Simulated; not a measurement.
# Simulated STM of Mo2CO2 MXene, 2 layers, AA, part 2 of 3

What would an STM show on Mo2CO2 MXene, 2 layers, AA at several biases?

Plane-wave DFT, LDA, built-in PAW (the session's first sound run).

So far. Step 2 (Relaxation): The lattice constant a goes from 3.025 to 3.052 Å.

### Step 3. Images and spectra

This step: plane-wave DFT, LDA, built-in PAW; Tersoff-Hamann images.

In the Tersoff-Hamann model the current follows the density of the states between the Fermi level and the bias, at the tip's place. That density is a faint tail, so the mesh is dense, empty bands are added and converged tightly, and narrow windows give the spectrum.

The cell differs from the one that the last finished run ended in (c 54.838 → 28.084 Å).

File input.yaml:

```yaml
crystal:
  lattice:
    - [3.0523739673, 0.0, 0.0]
    - [-1.5261869837, 2.6434333975, 0.0]
    - [0.0, 0.0, 28.0844299744]
  atoms:
    - { symbol: O, position: [0.3333333333, 0.6666666667, 0.3026588045] }
    - { symbol: Mo, position: [0.6666666667, 0.3333333333, 0.3413368669] }
    - { symbol: C, position: [0.0, 0.0, 0.3808075024] }
    - { symbol: Mo, position: [0.3333333333, 0.6666666667, 0.4202563922] }
    - { symbol: O, position: [0.6666666667, 0.3333333333, 0.458850842] }
    - { symbol: O, position: [0.3333333333, 0.6666666667, 0.541149158] }
    - { symbol: Mo, position: [0.6666666667, 0.3333333333, 0.5797436078] }
    - { symbol: C, position: [0.0, 0.0, 0.6191924976] }
    - { symbol: Mo, position: [0.3333333333, 0.6666666667, 0.6586631331] }
    - { symbol: O, position: [0.6666666667, 0.3333333333, 0.6973411955] }
kpoints:
  mp_grid: { grid: [24, 24, 1] }
hamiltonian:
  xc: lda
scf:
  occupations: { method: fermi_dirac, width: 0.05 }
  convergence: { dr2_threshold: 1.0e-09 }
  n_extra_bands: 18
efield:
  axis: 3
  dipole_correction: true
  ramp_position: 0.97
  ramp_width: 0.06
output:
  band_densities:
    - { e_range: [-1.0, 0] }
    - { e_range: [-1.5, 0] }
    - { e_range: [-2.5, 0] }
    - { e_range: [0, 1.0] }
    - { e_range: [0, 1.5] }
    - { e_range: [0, 2.5] }
    - { e_range: [-3.0, -2.8] }
    - { e_range: [-2.8, -2.6] }
    - { e_range: [-2.6, -2.4] }
    - { e_range: [-2.4, -2.2] }
    - { e_range: [-2.2, -2.0] }
    - { e_range: [-2.0, -1.8] }
    - { e_range: [-1.8, -1.6] }
    - { e_range: [-1.6, -1.4] }
    - { e_range: [-1.4, -1.2] }
    - { e_range: [-1.2, -1.0] }
    - { e_range: [-1.0, -0.8] }
    - { e_range: [-0.8, -0.6] }
    - { e_range: [-0.6, -0.4] }
    - { e_range: [-0.4, -0.2] }
    - { e_range: [-0.2, 0.0] }
    - { e_range: [0.0, 0.2] }
    - { e_range: [0.2, 0.4] }
    - { e_range: [0.4, 0.6] }
    - { e_range: [0.6, 0.8] }
    - { e_range: [0.8, 1.0] }
    - { e_range: [1.0, 1.2] }
    - { e_range: [1.2, 1.4] }
    - { e_range: [1.4, 1.6] }
    - { e_range: [1.6, 1.8] }
    - { e_range: [1.8, 2.0] }
    - { e_range: [2.0, 2.2] }
    - { e_range: [2.2, 2.4] }
    - { e_range: [2.4, 2.6] }
    - { e_range: [2.6, 2.8] }
    - { e_range: [2.8, 3.0] }
  band_residual_tolerance: 0.0001
  dos: { projected: true, e_range: [-5, 4] }
  write_potential: true
  write_density: true
  volumetric_format: npy
```

The run is started by

```console
$ dft run input.yaml --threads 2 --pin off --max-ram 3072MiB --backend cpu --events-out ev --progress --plain --runs-dir out
```

Numbers of over 12 decimals in the logs are rounded to 6 here.

Log:

```text
[...]
Crystal: 10 atoms, lattice volume = 226.606 Å³
Basis set: ecut = 420 eV, 4401 PW (Γ)
Bands: 62, of which v1, the nominal top of the filled ones, is band 44 counted from 1 (43 counted from 0)
Symmetry: 6 space group operations
k-points: 61 of 576 (time reversal used)
[...]
SCF iter   1: F=—  HF=-22077.990132 eV  |F-HF|=—  |Δ(HF+E_count)|=         —  Δρ=8.89e-3  dr2=2.37e-1  ethr=1.77e-3  p=0.000 e·Å  D=6.01e-14 V/Å  ΔV_dip=-0.00 eV  dr2_dipole=1.59e-7  V_vac-E_F(+/−)=5.99/5.99 eV  ⟨swp⟩=8.9  Hψ=20332  notcnv=0  defer=151
efield: sawtooth ramp at fractional position 0.9700 (set: `efield.ramp_position`, or a place that a band, a saddle search or an elastic batch's reference lends), width 0.0600; the density the first Hamiltonian is built on has a dipole p = 0.000 e·Å; the dipole correction subtracts the counter field D = 6.01e-14 V/Å, which shifts the + side's vacuum level by -0.00 eV against the − side's; the planar-averaged density in the ramp window peaks in size at 1.2e-5 e/Å³
[...]
SCF iter   2: F=—  HF=-22077.961369 eV  |F-HF|=—  |Δ(HF+E_count)|=   2.88e-2  Δρ=4.20e-3  dr2=7.30e-2  ethr=2.69e-4  p=0.000 e·Å  D=1.31e-5 V/Å  ΔV_dip=-0.00 eV  dr2_dipole=2.25e-7  V_vac-E_F(+/−)=6.54/6.54 eV  ⟨swp⟩=3.8  Hψ=8397  notcnv=0  defer=454
[...]
SCF iter   8: F=-22077.950933 eV  HF=-22077.950933 eV  |F-HF|=1.65e-9  |Δ(HF+E_count)|=   1.23e-8  Δρ=6.39e-7  dr2=5.42e-10  ethr=1.14e-12  p=-0.000 e·Å  D=-2.24e-9 V/Å  ΔV_dip=0.00 eV  dr2_dipole=3.16e-12  V_vac-E_F(+/−)=6.47/6.47 eV  ⟨swp⟩=18.3  Hψ=21873  notcnv=0
SCF 1 converged in 8 iterations: F = -22077.950933 eV  dr2 = 5.42e-10
[...]
NSCF: frozen V_eff on 13 k-points
efield: sawtooth ramp at fractional position 0.9700 (kept from the solve that this one continues, or follows in the run), width 0.0600; the density the first Hamiltonian is built on has a dipole p = -0.000 e·Å; the dipole correction subtracts the counter field D = -2.24e-9 V/Å, which shifts the + side's vacuum level by +0.00 eV against the − side's; the planar-averaged density in the ramp window peaks in size at 3.2e-6 e/Å³
[...]
SCF converged after 8 iterations
Free energy (F): -22077.950933 eV
[...]
Internal energy: -22077.917404 eV  (E = F + TS)
E sigma→0 (E₀):  -22077.934168 eV
Entropy (-TS):   -0.033529 eV (-3.353 meV/atom)
Fermi energy:    3.941684 eV
Dipole field:    D = 0.000002 V/Å  (p = 0.000003 e·Å, saw-weighted, corrected)
Work function:   Φ+ = 6.4702 eV   Φ− = 6.4702 eV
Levels:          The Fermi level and band energies are counted from a zero that moves with the ramp; work functions are not
[...]
--- Band table (eV; the first three rows and the last of 61) ---
  k-point 0: bands = [... 40 lower, 1.5542, 1.6031, 1.6031, 1.7785, 3.3475, 3.4259, 4.2296, 4.2296, ... 14 higher]
  k-point 1: bands = [... 40 lower, 1.8752, 1.9293, 1.9416, 1.9732, 3.3297, 3.4125, 4.2518, 4.2543, ... 14 higher]
  k-point 2: bands = [... 40 lower, 2.0278, 2.1495, 2.3011, 2.3480, 3.3524, 3.4499, 4.3261, 4.3287, ... 14 higher]
  k-point 60: bands = [... 40 lower, 3.2913, 3.3399, 3.3861, 3.3861, 3.5227, 3.5227, 5.4993, 5.4993, ... 14 higher]
--- Band densities, each state counted as filled ---
  window                                       electrons  max residual (eV)  cut levels
  e_range: [-1, 0]                              3.444444             6.6e-6           0
  e_range: [-1.5, 0]                            4.715278             6.6e-6           0
  e_range: [-2.5, 0]                            8.184028             6.6e-6           0
  e_range: [0, 1]                               5.868056             4.8e-5           0
  e_range: [0, 1.5]                             9.909722             4.8e-5           0
  e_range: [0, 2.5]                            18.347222             4.8e-5           0
  e_range: [-3, -2.8]                           0.774306             3.9e-6           0
  e_range: [-2.8, -2.6]                         0.322917             3.6e-6           0
  e_range: [-2.6, -2.4]                         0.326389             2.6e-6           0
  e_range: [-2.4, -2.2]                         0.399306             2.9e-6           0
  e_range: [-2.2, -2]                           0.784722             3.4e-6           0
  e_range: [-2, -1.8]                           1.125000             2.5e-6           0
  e_range: [-1.8, -1.6]                         0.979167             2.4e-6           0
  e_range: [-1.6, -1.4]                         0.500000             3.9e-6           0
  e_range: [-1.4, -1.2]                         0.375000             3.1e-6           0
  e_range: [-1.2, -1]                           0.458333             3.1e-6           0
  e_range: [-1, -0.8]                           0.479167             3.5e-6           0
  e_range: [-0.8, -0.6]                         0.534722             3.7e-6           0
  e_range: [-0.6, -0.4]                         0.930556             3.9e-6           0
  e_range: [-0.4, -0.2]                         0.833333             3.8e-6           0
  e_range: [-0.2, 0]                            0.666667             6.6e-6           0
  e_range: [0, 0.2]                             0.833333             2.8e-5           0
  e_range: [0.2, 0.4]                           1.284722             4.7e-5           0
  e_range: [0.4, 0.6]                           1.583333             4.8e-5           0
  e_range: [0.6, 0.8]                           1.583333             3.0e-5           0
  e_range: [0.8, 1]                             0.583333             3.3e-5           0
  e_range: [1, 1.2]                             0.520833             3.5e-5           0
  e_range: [1.2, 1.4]                           2.291667             3.4e-5           0
  e_range: [1.4, 1.6]                           2.451389             3.4e-5           0
  e_range: [1.6, 1.8]                           1.701389             2.9e-5           0
  e_range: [1.8, 2]                             2.232639             3.3e-5           0
  e_range: [2, 2.2]                             1.892361             2.7e-5           0
  e_range: [2.2, 2.4]                           1.097222             2.9e-5           0
  e_range: [2.4, 2.6]                           0.562500             2.1e-5           0
  e_range: [2.6, 2.8]                           0.666667             3.3e-5           0
  e_range: [2.8, 3]                             0.833333             3.5e-5           0
```

The job ended after 90 s (2 threads of Arm Neoverse V1, shared host; peak memory 1.1 GiB).

This step gave:

```yaml
energy_at_zero_smearing: -22077.9342 eV
work_function_upper_face: 6.470 eV
dipole_along_the_normal: 2.81e-6 e·Å
decay_constant_at_minus_1_v: 1.456 Å⁻¹
decay_constant_at_minus_1p5_v: 1.466 Å⁻¹
decay_constant_at_minus_2p5_v: 1.515 Å⁻¹
decay_constant_at_plus_1_v: 1.353 Å⁻¹
decay_constant_at_plus_1p5_v: 1.369 Å⁻¹
decay_constant_at_plus_2p5_v: 1.208 Å⁻¹
```

Tip height over the top atom over a1 and a2. Constant current at the density 2.460e-06 e/Å^3, sample bias +1.5 V.

Ten even steps from '0' (3.44 Å) to '9' (3.56 Å):
```
000112344455554443211000
001122334444444332211000
111222334444443322211100
112223333343333322211111
222233333333333322222222
333333333333333333333333
443333333333333344444444
444433333333344444555554
544433333333444555666655
554443333344455666777666
654433333344566777777776
654433333445667788888776
654433334456678899998876
544333334456788999998876
543333334567789999998776
443222344567899999998765
432222344567899999987654
322222345677899999877654
211112345677899998776543
111112345677888887765432
100112345667788776654321
000012345567777765543210
000012344566666654432100
000112344556665544321100
```
Columns: a1 from 0 to 0.958; rows upwards: a2 from 0 to 0.958.

Tip height over the top atom over a1 and a2. Constant current at the density 1.822e-06 e/Å^3, sample bias +1 V.

Values in Å, 12 rows by 16 columns, each cell a mean:
```
3.45 3.45 3.46 3.47 3.48 3.49 3.50 3.50 3.50 3.50 3.49 3.48 3.47 3.46 3.45 3.45
3.46 3.47 3.47 3.47 3.48 3.48 3.49 3.49 3.48 3.48 3.48 3.47 3.47 3.46 3.46 3.46
3.48 3.48 3.48 3.48 3.48 3.48 3.48 3.48 3.48 3.48 3.48 3.48 3.48 3.48 3.48 3.48
3.49 3.49 3.48 3.48 3.47 3.47 3.47 3.48 3.48 3.49 3.49 3.50 3.50 3.50 3.50 3.50
3.51 3.50 3.49 3.48 3.47 3.47 3.48 3.48 3.49 3.50 3.51 3.52 3.52 3.53 3.52 3.52
3.51 3.50 3.49 3.48 3.48 3.48 3.49 3.50 3.51 3.52 3.54 3.54 3.54 3.54 3.54 3.53
3.51 3.50 3.48 3.48 3.48 3.49 3.50 3.51 3.53 3.54 3.55 3.56 3.56 3.55 3.54 3.53
3.50 3.49 3.48 3.47 3.48 3.49 3.51 3.53 3.55 3.56 3.56 3.56 3.56 3.55 3.53 3.52
3.48 3.47 3.47 3.47 3.49 3.50 3.52 3.54 3.55 3.56 3.56 3.56 3.55 3.54 3.52 3.50
3.47 3.46 3.46 3.47 3.49 3.50 3.52 3.54 3.55 3.55 3.55 3.55 3.53 3.52 3.50 3.48
3.45 3.45 3.46 3.47 3.49 3.50 3.52 3.53 3.54 3.54 3.53 3.52 3.51 3.49 3.48 3.46
3.45 3.45 3.46 3.47 3.49 3.50 3.51 3.52 3.52 3.52 3.51 3.50 3.49 3.47 3.46 3.45
```
Columns: a1 from 0 to 0.958; rows upwards: a2 from 0 to 0.958.

Tip height over the top atom over a1 and a2. Constant current at the density 1.871e-06 e/Å^3, sample bias -1.5 V.

Ten even steps from '0' (3.43 Å) to '9' (3.58 Å):
```
222223333444444333322222
222222333333333332222222
222222222222222222222222
322222211111112222223333
332221111001111222333333
333221100000112233344444
433211000000112334455554
433211000001123345555555
443210000001234456666665
543210000012345667777766
543211001123456677887766
543211111234567788888776
543211112345678899998876
543221223456788999998876
433222233466789999998766
433222334567899999998765
432222345677899999987765
332223345678899999887654
322223455678899998876554
322233455677888887765543
222233455677788777655433
222233455666777666554332
222233445566666655443322
222233344455555444333222
```
Columns: a1 from 0 to 0.958; rows upwards: a2 from 0 to 0.958.

Tip height over the top atom over a1 and a2. Constant current at the density 3.173e-06 e/Å^3, sample bias -2.5 V.

Ten even steps from '_' (3.41 Å) to '@' (3.59 Å):
```
------------========================------------
------------------------------------------------
------------::::::::::::::::::::----------------
--------::::::::..........::::::::--------======
==------::::................::::------==========
====--::::....__________....::::--======++++++==
====--::::..____________..::::--====++++++++++++
++==--::....__________....::--==++++**********++
++==--::....________....::--==++******####******
++==--::....______....::--==++****##########****
++==--::....____....::--==++**####%%%%%%%%####**
++==--::..........::--==++**##%%%%%%%%%%%%%%##**
++==--::::....::::--==++**##%%%%@@@@@@@@%%%%##**
++==--::::::::::--==++**##%%%%@@@@@@@@@@%%%%##**
++==--::::::::--==++**##%%%%@@@@@@@@@@@@%%%%##**
++==----::----==++****##%%@@@@@@@@@@@@@@%%##****
====--------====++**##%%%%@@@@@@@@@@@@%%%%##**++
==----------==++****##%%%%@@@@@@@@@@%%%%##****++
==--------====++**####%%%%@@@@@@@@%%%%####**++==
----------==++++**####%%%%%%%%%%%%%%####**++++==
--------====++++****####%%%%%%%%####****++++====
--------====++++******##########******++++====--
--------======++++****************++++======----
----------======++++++++++++++++++======--------
```
Columns: a1 from 0 to 0.958; rows upwards: a2 from 0 to 0.958.

Density over a1 and a2. Constant height 3.5 Å over the top atom, sample bias -1 V.

Ten even steps from '_' (1.28 × 1e-6 e/Å³) to '@' (2.05 × 1e-6 e/Å³):
```
..........::::::----------------::::::..........
............::::::::::::::::::::::..............
................................................
::......................................::::::::
::::........________________........::::::::::::
::::::....__________________....::::::----------
--::::....________________....::::------====----
----::....______________....::----==============
----::....____________....::----==++++++++++++==
==--::....__________....::--==++++**********++++
==--::....________....::--==++****########****++
==--::....______....::--==++**####%%%%%%####**++
==--::....____....::--==++**##%%%%@@@@%%%%##**++
==--::..........::--==++**##%%%%@@@@@@%%%%##**++
----::........::----++**##%%%%@@@@@@@@%%%%##**++
--::::......::::--==++**##%%@@@@@@@@@@%%##**++==
--::........::--==++**##%%@@@@@@@@@@@@%%##**++==
::::......::::--==++**##%%@@@@@@@@@@%%##**++==--
::........::----==++**##%%%%%%%%%%%%##**++==----
::......::::--====++**####%%%%%%####**++====--::
........::::--====++****########****++====--::::
........::::----==++++**********++++==----::::..
........::::----====++++++++++++====----::::....
........::::::------==========------::::::......
```
Columns: a1 from 0 to 0.958; rows upwards: a2 from 0 to 0.958.

The local density of states 4 A over the top atom by energy, zero at the Fermi level; values in e/(Å³ eV):

```
energy (eV)  mean over the cell  over O (atom 10)  over Mo (atom 9)  over C (atom 8)
      -2.90              1.3e-7            2.1e-7            6.8e-8           1.2e-7
      -2.50              3.1e-7            3.5e-7            2.8e-7           2.9e-7
      -2.10              4.4e-7            5.3e-7            3.6e-7           4.3e-7
      -1.70              2.8e-7            3.4e-7            2.3e-7           2.7e-7
      -1.30              7.0e-8            7.8e-8            6.0e-8           7.2e-8
      -0.90              2.8e-7            3.2e-7            2.6e-7           2.8e-7
      -0.50              5.5e-7            6.8e-7            4.7e-7           5.0e-7
      -0.10              2.6e-7            3.0e-7            2.4e-7           2.3e-7
       0.10              3.9e-7            4.2e-7            3.8e-7           3.6e-7
       0.50              6.9e-7            7.6e-7            6.7e-7           6.4e-7
       0.90              1.1e-7            1.2e-7            1.1e-7           1.0e-7
       1.30              3.8e-7            4.1e-7            4.0e-7           3.3e-7
       1.70              5.4e-7            8.0e-7            4.0e-7           4.3e-7
       2.10              5.4e-6            5.5e-6            5.3e-6           5.5e-6
       2.50              2.2e-6            2.2e-6            2.2e-6           2.3e-6
       2.90              3.1e-6            3.1e-6            3.0e-6           3.1e-6
```

States from 0 to 1 eV. Table of planar mean of the window's density by height over the top atom:

```csv
height over the top atom (Å),planar mean of the window's density (e/Å³)
1.50,4.8e-4
1.75,2.3e-4
2.00,1.1e-4
2.25,5.6e-5
2.50,2.8e-5
2.75,1.4e-5
3.00,7.1e-6
3.25,3.6e-6
3.50,1.8e-6
3.75,9.2e-7
4.00,4.7e-7
4.25,2.4e-7
4.50,1.2e-7
4.75,6.2e-8
5.00,3.2e-8
5.25,1.6e-8
5.50,8.3e-9
5.75,4.3e-9
6.00,2.2e-9
6.25,1.1e-9
6.50,5.8e-10
6.75,3.0e-10
7.00,1.5e-10
```

Projected DOS per atom over height of the atomic layer and energy from the Fermi level. Layers: O Mo C Mo O O Mo C Mo O from below.

Ten even steps from '_' (0.04 states/eV) to '@' (2.07 states/eV), each cell a mean:
```
____________________
____________________
__::__::____::__::__
__::__::____::__::__
::**..**::::**..**::
..%%::%%....%%::%%..
__@@__@@____@@__@@__
__--__--____--__--__
__%%__%%____%%__%%__
__==__==____==__==__
__--__--____--__--__
__::__::____::__::__
__..__..____..__..__
....__........__....
::::__::::::::__::::
..______....______..
..__..__....__..__..
--__..__----__..__--
::__..__::::__..__::
==::::::++++::::::==
++::..::****::..::++
##::__..----..__::##
```
Columns: height of the atomic layer (Å) from 8.5 to 19.6 (not evenly spaced); rows upwards: energy from the Fermi level (eV) from -4.97 to 3.92.

Band density in the ca plane at fractional y = 0.333, with atoms of Mo and O within 0.2 Å of it.

Values in Å⁻³, 5 rows by 16 columns, each cell a mean:
```
0.08 0.08 0.02 0.02 0.03 0.00 0.02 0.11 0.05 0.02 0.03 0.02 0.00 0.00 0.00 0.00
0.14 0.14 0.02 0.07 0.16 0.01 0.05 0.15 0.11 0.01 0.13 0.11 0.00 0.00 0.00 0.00
0.08 0.08 0.02 0.03 0.04 0.00 0.02 0.11 0.05 0.02 0.03 0.03 0.00 0.00 0.00 0.00
0.02 0.03 0.03 0.05 0.00 0.00 0.01 0.03 0.02 0.05 0.03 0.00 0.00 0.00 0.00 0.00
0.02 0.03 0.03 0.05 0.00 0.00 0.01 0.02 0.02 0.05 0.03 0.00 0.00 0.00 0.00 0.00
```
Columns run along c (16.0 Å, from fractional 0.31 to 0.88 of the cell), rows up along a (3.1 Å). Atoms in or near the plane, at fractional coordinates: Mo at (0.34, 0.67), O at (0.46, 0.67), Mo at (0.58, 0.67), O at (0.70, 0.67).

Band density in the ca plane at fractional y = 0.333, with atoms of Mo and O within 0.2 Å of it.

Values in Å⁻³, 5 rows by 16 columns, each cell a mean:
```
0.00 0.00 0.00 0.00 0.00 0.00 0.02 0.14 0.06 0.03 0.05 0.04 0.01 0.05 0.14 0.04
0.00 0.00 0.00 0.00 0.00 0.00 0.06 0.19 0.14 0.01 0.19 0.14 0.01 0.12 0.20 0.06
0.00 0.00 0.00 0.00 0.00 0.00 0.03 0.14 0.06 0.03 0.05 0.04 0.01 0.06 0.14 0.04
0.00 0.00 0.00 0.00 0.00 0.00 0.01 0.04 0.03 0.07 0.04 0.00 0.01 0.01 0.04 0.03
0.00 0.00 0.00 0.00 0.00 0.00 0.01 0.03 0.03 0.07 0.04 0.00 0.01 0.01 0.04 0.03
```
Columns run along c (16.0 Å, from fractional 0.08 to 0.65 of the cell), rows up along a (3.1 Å). Atoms in or near the plane, at fractional coordinates: Mo at (0.34, 0.67), O at (0.46, 0.67), Mo at (0.58, 0.67).

(Continued in part 3 of 3.)

[Logs are printed without paths, hosts, clocks, repeated set-up lines and the standing remarks that a program may print on its own settings, such as how far it seeks lower states.]

[Hosts, paths, dates, database ids (printed as entryN), source tags and the programs' standing remarks are cut or masked in the printed files.]
